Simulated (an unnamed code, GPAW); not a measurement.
## Photoemission of C(111) with CF3 on 25 % of the top atoms and H on the rest

Aim: core-level components, unfolded bands and work function of C(111) with CF3 on 25 % of the top atoms and H on the rest.

Method: DFT, PBE, plane-wave PAW, default files, scalar-relativistic, in the first sound run; inputs show where later runs differ, in the unnamed code and GPAW 26.7.0.

This is a report of a sequence of runs, with most program output left out.

### 1. Set-up

The cell holds 35 atoms: 3 F, 25 C and 7 H. Its edges and angles: a = 5.044 Å, b = 5.044 Å, c = 21.668 Å, α = 90.0°, β = 90.0°, γ = 60.0°. It derives from C. How the cell was made: terminated face; group: CF3; share of top atoms: 0.25; rest: H; oxygen in back bonds: 0; lower face: H. Regions: ad, 7 atoms (1 C, 3 F and 3 H); L1, 4 atoms (4 C); L2, 4 atoms (4 C); L3, 4 atoms (4 C); mid, 4 atoms (4 C); rest, 12 atoms (8 C and 4 H). Vacuum lies along c.

### 2. Relaxing the atoms

The cut or typed positions aren't at rest, and spectra shift with geometry, so the relaxation comes first. 12 atoms are held to stand for the bulk. A dipole correction cancels the field between unlike faces.

Contents of input.yaml:

```yaml
crystal:
  lattice:
    - [5.044499777, 0.0, 0.0]
    - [2.5222498885, 4.3686649563, 0.0]
    - [0.0, 0.0, 21.6679089229]
  atoms:
    - { symbol: F, position: [5.7994e-05, 0.254204333, 0.676941599] }
    - { symbol: F, position: [0.745738392, 5.6556e-05, 0.676941599] }
    - { symbol: F, position: [0.254205771, 0.745739111, 0.676941599] }
    - { symbol: C, position: [0.0, 0.0, 0.655977878] }
    - { symbol: H, position: [0.5, 0.0, 0.635209838] }
    - { symbol: H, position: [0.0, 0.5, 0.635209838] }
    - { symbol: H, position: [0.5, 0.5, 0.635209838] }
    - { symbol: C, position: [0.0, 0.0, 0.588135614] }
[... 23 atom lines left out ...]
    - { symbol: H, position: [0.0, 0.0, 0.323058401] }
    - { symbol: H, position: [0.5, 0.0, 0.323058401] }
    - { symbol: H, position: [0.0, 0.5, 0.323058401] }
    - { symbol: H, position: [0.5, 0.5, 0.323058401] }
kpoints:
  mp_grid: { grid: [6, 6, 1] }
scf:
  occupations: { method: fermi_dirac, width: 0.02 }
  n_extra_bands: 25
hamiltonian:
  xc: pbe
  pseudopotentials: { kind: paw }
output:
  forces: true
  write_potential: true
  volumetric_format: []
efield:
  axis: 3
  dipole_correction: true
relax:
  f_tol: 0.03
  max_steps: 70
  constraints: [{ sites: [23, 24, 25, 26, 27, 28, 29, 30, 31, 32, 33, 34] }]
```

Command:

```bash
dft run input.yaml --threads 8 --pin off --max-ram 24576MiB --backend cpu --events-out ev --progress --plain --runs-dir out
```

The job ended after 49 s (8 threads of Arm Neoverse V1, shared host; peak memory 1.8 GiB; 6 min of CPU time).

The steps of the relaxation:

```tsv
step	energy less that of the first step (eV)	largest force component (eV/Å)
1	0.0000	4.2524
2	-1.8825	1.3688
3	-2.2081	1.1011
4	-1.9411	3.4470
5	-2.2489	0.1155
6	-2.2509	0.0417
7	-2.2590	0.6008
8	-2.3294	0.2770
9	-2.3687	0.1896
10	-2.3721	0.0247
11	-2.3721	0.0249
```

Relaxation step 4 was tried and not accepted.

Forces are held to the 3 operations that the run works with; a distortion that breaks them can't arise in this run.

The atoms that moved most (Å):

```tsv
atom	dx	dy	dz	length
F3	-0.633	-0.125	0.350	0.734
F2	0.209	0.611	0.350	0.734
F1	0.425	-0.486	0.350	0.734
C4	0.000	0.000	0.234	0.234
C8	0.000	0.000	0.066	0.066
H6	-0.020	0.013	0.028	0.037
H7	0.022	0.011	0.028	0.037
H5	-0.001	-0.024	0.028	0.037
```

Numbers from this step:

* free energy: -8806.1363 eV
* Fermi energy: 2.993 eV
* symmetry operations: 3
* gap on the k-mesh: 2.924 eV
* ionisation potential, upper face: 5.241 eV
* upper vacuum level less the lowest empty level (Kohn–Sham affinity): 2.317 eV
* ionisation potential, lower face: 3.723 eV

The relaxation ends 68 meV an atom lower, with a largest force component of 0.025 eV/Å on the free atoms.

### 3. Layer-resolved bands, DOS and potential

This is the main run. States are solved along the surface zone's path and weighed by where they lie along the normal, since photoemission sees the top layers. The cell holds 4 small cells, so the bands are unfolded.

Contents of input.yaml:

```yaml
crystal:
  lattice:
    - [5.044499777, 0.0, 0.0]
    - [2.5222498885, 4.3686649563, 0.0]
    - [0.0, 0.0, 21.6679089229]
  atoms:
    - { symbol: F, position: [0.1398266953, 0.1429836647, 0.693097421] }
    - { symbol: F, position: [0.71718964, 0.1398266953, 0.693097421] }
    - { symbol: F, position: [0.1429836647, 0.71718964, 0.693097421] }
    - { symbol: C, position: [0.0, 0.0, 0.6667640593] }
    - { symbol: H, position: [0.5025195327, -0.0055551203, 0.6365014042] }
    - { symbol: H, position: [-0.0055551203, 0.5030355876, 0.6365014042] }
    - { symbol: H, position: [0.5030355876, 0.5025195327, 0.6365014042] }
    - { symbol: C, position: [0.0, 0.0, 0.591170455] }
[... 23 atom lines left out ...]
    - { symbol: H, position: [0.0, 0.0, 0.323058401] }
    - { symbol: H, position: [0.5, 0.0, 0.323058401] }
    - { symbol: H, position: [0.0, 0.5, 0.323058401] }
    - { symbol: H, position: [0.5, 0.5, 0.323058401] }
kpoints:
  mp_grid: { grid: [6, 6, 1] }
scf:
  occupations: { method: fermi_dirac, width: 0.02 }
  n_extra_bands: 25
hamiltonian:
  xc: pbe
  pseudopotentials: { kind: paw }
output:
  forces: true
  write_potential: true
  volumetric_format: []
  dos:
    projected:
      site_lists:
        adsorbate: [3, 0, 1, 2, 4, 5, 6]
        layer_1: [7, 8, 9, 10]
        layer_2: [11, 12, 13, 14]
        layer_3: [15, 16, 17, 18]
        middle: [19, 20, 21, 22]
        other_layers: [23, 24, 25, 26, 27, 28, 29, 30, 31, 32, 33, 34]
    de: 0.05
    e_range: [-30, 12]
    method: { smearing: { sigma: 0.12, scheme: gaussian } }
  eigenstates:
    kpoints:
      - [0.33333333, -0.33333333, 0.0]
      - [0.25, -0.375, 0.0]
      - [0.16666667, -0.41666667, 0.0]
      - [0.08333333, -0.45833333, 0.0]
      - [0.0, 0.5, 0.0]
      - [-0.08333333, 0.45833333, 0.0]
      # [... 29 more points ...]
      - [0.25, 0.5, 0.0]
      - [0.29166667, -0.41666667, 0.0]
    e_range: [-8.0, 6.0]
    unfold:
      supercell_matrix: [[2, 0, 0], [0, 2, 0], [0, 0, 1]]
      layers:
        axis: 3
        edges: [0.138454, 0.426156, 0.426256, 0.573691, 0.573791, 0.877699]
efield:
  axis: 3
  dipole_correction: true
```

Run time: 55 s. Hardware: 8 threads; peak memory 2.7 GiB.

Numbers from this step:

```
Fermi energy                                                        : 2.982 eV
gap on the k-mesh                                                   : 2.926 eV
zero of energy                                                      : valence-band maximum
share of occupied states in no projected shell                      : 0.0039 of the occupied states in the window
upper vacuum level less the lowest empty level (Kohn–Sham affinity) : 2.316 eV
```

A(k,E), total over k along the path and E. Zero: valence-band maximum.

Ten even steps from '_' (0.01 eV⁻¹) to '@' (3.86 eV⁻¹), each cell a mean:
```
------::..::====****++%%@@@@++::----++==========--::::::----
......::::..::++::--==--------++====--::--==--::--::........
........----::--++--::--====--::==++------::==++==::::......
__________..::__::++==--::--==++==..::------::..____________
____________..::____--==++==--..__..--..____________________
______________..--..____________::::________________________
__________________::--::::::----..__________________________
______________________......________________________________
____________________________________________________________
____________________________________________________________
____________________________________________________________
______________________--**==..______________________________
__________________..==++::--++--____________________________
______________..--==++##@@@@**====..________________________
____________::::--****====--++**==++==..____________________
________..::__::==++==**==++++==--::--**==..________________
______::::____==----==..____::++==::::..--******==..________
____::......++--====::______..::==++::--::......--==--::____
::--::::::++++******::::::::::==**++**======----::..--==--::
@@**==::--====----::............::------========++==::::==%%
====--==++==--==--..::::::::::..--::----==******++**++==**==
::::::====--==--::....______......==--::::----..::==****::::
```
Columns: k along the path (Å⁻¹) from 0 to 3.93; rows upwards: E (eV) from -6.23 to 7.17.

A(k,E), top over k along the path and E. Zero: valence-band maximum.

Ten even steps from '0' (0.00 eV⁻¹) to '9' (1.16 eV⁻¹), each cell a mean:
```
222222356556775234544455422222
332222355443333455432321221223
433444456534444466443345544444
000000013765445763222221111000
000000000045664200000000000000
000000000000000000000000000000
000000000000000000000000000000
000000000000000000000000000000
000000000000000000000000000000
000000000000000000000000000000
000000000000000000000000000000
000000000001220000000000000000
000000000022112100000000000000
000000012246884321000000000000
000000212453224533200000000000
000011013432223231232000000000
000110032220001322212333310000
012111433210000123232001122210
232334455532223464544433212332
654334433222222224334667753236
676677565457876554567888899776
543554543332112335533331236645
```
Columns: k along the path (Å⁻¹) from 0 to 3.93; rows upwards: E (eV) from -6.23 to 7.17.

A(k,E), middle over k along the path and E. Zero: valence-band maximum.

Ten even steps from '_' (0.00 eV⁻¹) to '@' (1.59 eV⁻¹), each cell a mean:
```
::::::......::--==++++##%%%%++......::::::::::::::::....::::
..____..______......::::::::::::::......::--::..--::__......
________..____________............::--::..::++##++::....____
__________________________________....::----::..____________
____________________________________________________________
____________________________________________________________
____________________________________________________________
____________________________________________________________
____________________________________________________________
____________________________________________________________
____________________________________________________________
______________________--##++..______________________________
__________________..++++::==**==..__________________________
______________..==++****%%##**++++::________________________
__________..--::--**++==**====++==**++..____________________
________::--..::==++++@@##@@%%==--..--##++..________________
______::::____++==--##::__..--**++......==######++::________
____--..__..++====++--______::--++##..::........--++==::____
..--::::::++++++++##::......::++++++##--::::::::....--==--..
@@**==::--++--::==::____....__..::::--++++--::::::::....==@@
::::::--==--::----______________--..::::--******==::::--++::
....::----::--==..______________..==..::..::--..--++**++....
```
Columns: k along the path (Å⁻¹) from 0 to 3.93; rows upwards: E (eV) from -6.23 to 7.17.

A(k,E), bottom over k along the path and E. Zero: valence-band maximum.

Ten even steps from '_' (0.00 eV⁻¹) to '@' (1.55 eV⁻¹), each cell a mean:
```
======--..__--::--==--++****--..::::------==++++--::::----==
______--==____::....::......::::::::::..--++--::::::..______
________--==__..::............__::::..--==..::--::..________
__________==**____::..........::..__..++--::..______________
____________::++..__..........____--**::____________________
______________::##::__________..**++________________________
__________________++##++==++**##::__________________________
______________________::----..______________________________
____________________________________________________________
____________________________________________________________
____________________________________________________________
______________________::++==..______________________________
____________________--==::--==::____________________________
______________..::--++##@@@@++----..________________________
____________....::++**==::::++**------______________________
________....__..--++--::..::----==::::==--__________________
______....____==--::::______..----::::..::======--..________
____....__..==------__________..::--::==::......::--::..____
..::::::::====++++==::::....::--++====--========::..::--::..
##++==::--------::____......____..--....::------==--....--##
--::..::==--::::..______________....::....::::::::====--==--
....::----::--::__________________::::::..::::__..::++++....
```
Columns: k along the path (Å⁻¹) from 0 to 3.93; rows upwards: E (eV) from -6.23 to 7.17.

Peaks of A(k,E) at the labelled points: for each region the eleven nearest the zero at most, each over 6 % of that point's highest, less those above the energy where the solved bands run out; weight and spread sum the levels within three half widths or 0.3 eV, so near peaks share levels. Peaks of the spectral function, the first 40 of 107 rows:

```tsv
point	weight on	E (eV)	A (1/eV)	weight near the peak	rms spread of levels (eV)
K	total	-6.17	0.685	0.267	0.147
K	total	-5.69	2.149	0.979	0.108
K	total	-5.59	1.951	0.979	0.108
K	total	-4.89	6.285	2.704	0.088
K	total	-4.55	2.531	1.008	0.141
K	total	-3.95	0.923	0.308	0.081
K	total	5.63	1.021	0.461	0.092
K	total	5.79	0.873	0.461	0.092
K	total	6.55	1.585	0.49	0.034
K	total	7.13	2.983	1.245	0.118
K	top	-6.17	0.375	0.163	0.148
K	top	-5.69	1.327	0.708	0.113
K	top	-5.57	1.402	0.627	0.089
K	top	-4.91	1.061	0.472	0.094
K	top	-4.53	0.834	0.311	0.13
K	top	-3.95	0.533	0.202	0.085
K	top	5.63	0.816	0.368	0.091
K	top	5.79	0.667	0.368	0.091
K	top	6.55	0.981	0.319	0.035
K	middle	-5.71	0.394	0.133	0.092
K	middle	-4.89	3.365	1.248	0.057
K	middle	-4.55	0.845	0.433	0.139
K	middle	-3.95	0.264	0.079	0.076
K	middle	6.55	0.458	0.143	0.032
K	bottom	-5.71	0.434	0.138	0.077
K	bottom	-5.05	1.993	0.982	0.096
K	bottom	-4.89	1.872	0.982	0.096
K	bottom	-4.53	0.861	0.248	0.098
K	bottom	-3.97	0.127	0.027	0.059
K	bottom	6.57	0.148	0.028	0.031
K	bottom	7.13	1.968	0.674	0.073
Γ	total	-5.45	2.131	0.798	0.11
Γ	total	-5.19	0.834	0.816	0.127
Γ	total	-4.43	2.926	0.904	0.012
Γ	total	-1.97	6.474	1.993	0
Γ	total	-1.07	7.108	2.952	0.091
Γ	total	0.01	6.391	1.994	0
Γ	total	2.93	3.221	0.997	0
Γ	total	4.39	3.274	0.951	0
Γ	total	4.77	3.291	0.945	0
```

The DOS has structure finer than the step of the table below, so its rows give means over 2 eV, whole bins alone (the curve runs from -28.5 to 7.99 eV). Peaks (eV: height): total -26.2: 15.8, -6.8: 15.3, -5.5: 18.0, -4.1: 17.1; C 2p -6.1: 10.9, -4.8: 11.7, -4.1: 13.7, -2.9: 10.7; F 2p -10.2: 4.76, -6.8: 7.82, -5.5: 8.04; C 2s -18.3: 3.20, -15.9: 3.65, -15.6: 3.69, -14.6: 5.17; H 1s -4.1: 1.77, 4.9: 1.26, 6.6: 1.01, 7.8: 1.04.

Table of DOS by E, zero at the valence-band maximum; means over each step; values in states/eV/cell:

```tsv
E (eV)	total	C 2p	F 2p	C 2s	H 1s	F 2s
-26	2.00	0.283	0.0265	1.3e-4	0.00723	1.68
-24	0	0	0	0	0	0
-22	0	0	0	0	0	0
-20	0.926	0.220	2.8e-4	0.678	0.0200	6.6e-4
-18	2.39	0.821	0.00218	1.48	0.0632	0.00411
-16	3.68	1.36	0.0126	2.17	0.106	0.0125
-14	4.60	1.67	0.237	2.41	0.153	0.103
-12	4.56	2.45	0.364	1.42	0.196	0.0952
-10	7.29	3.68	1.62	1.50	0.272	0.164
-8	7.12	4.99	0.713	0.879	0.485	0.0106
-6	12.7	7.36	4.09	0.651	0.547	0.00544
-4	11.0	8.95	0.853	0.421	0.730	0.00394
-2	6.03	5.46	0.0765	0.127	0.341	0.00303
0	0.699	0.675	0.00178	0.0118	0.00672	2.1e-4
2	0.0523	0.00647	2.8e-5	0.00192	0.0107	0
4	1.94	0.289	0.0127	0.159	0.366	0.00650
6	9.82	3.66	0.380	1.49	0.632	0.103
```

Simulated valence spectra by photon energy, shown to 13 eV, since a deeper line would dwarf them at some energies; the 100 % can be that line's tail at the edge; this run's widths, added to any smearing of the DOS itself: Gaussian 0.2 eV, Lorentzian 0.05 eV. Table of intensity by binding energy, zero at the valence-band maximum; values in % of the maximum within 13 eV:

```tsv
binding energy (eV)	21.2 eV	40.8 eV	1486.7 eV	5950 eV
-1.0	0.187	0.0957	0.0621	0.0516
-0.5	0.297	0.140	0.0778	0.0621
0.0	3.40	1.25	0.280	0.133
0.5	4.35	1.62	0.605	0.456
1.0	13.1	4.95	1.49	0.998
1.5	32.8	12.9	4.50	3.29
2.0	35.9	14.1	4.56	3.17
2.5	54.2	21.3	7.88	5.93
3.0	57.2	22.8	6.72	4.24
3.5	53.8	21.7	8.99	6.93
4.0	92.0	44.0	19.1	12.4
4.5	74.5	40.8	24.4	17.9
5.0	80.9	61.6	34.2	19.0
5.5	99.4	97.9	53.1	24.4
6.0	87.0	54.5	34.5	24.2
6.5	51.3	49.2	31.1	17.7
7.0	69.4	61.3	42.8	27.6
7.5	55.5	31.9	25.1	21.2
8.0	54.2	27.0	28.0	27.1
8.5	16.5	7.62	7.70	7.61
9.0	32.3	18.1	31.7	33.1
9.5	22.5	17.9	22.1	21.1
10.0	62.9	66.7	96.3	96.4
10.5	38.1	26.0	45.7	48.4
11.0	41.2	23.0	49.3	53.6
11.5	-	19.5	46.6	51.3
12.0	-	10.7	21.9	24.0
12.5	-	12.1	41.2	47.3
```

(Continued in part 2 of 2.)

[Logs are printed without paths, hosts, clocks, repeated set-up lines and the standing remarks that a program may print on its own settings, such as how far it seeks lower states.]

[Hosts, paths, dates, database ids (printed as entryN), source tags and the programs' standing remarks are cut or masked in the printed files.]

[Maps of the electrostatic potential energy from the unnamed code leave out the sawtooth potential of an applied field or a dipole correction, so their vacuum need not be flat; work functions include it.]
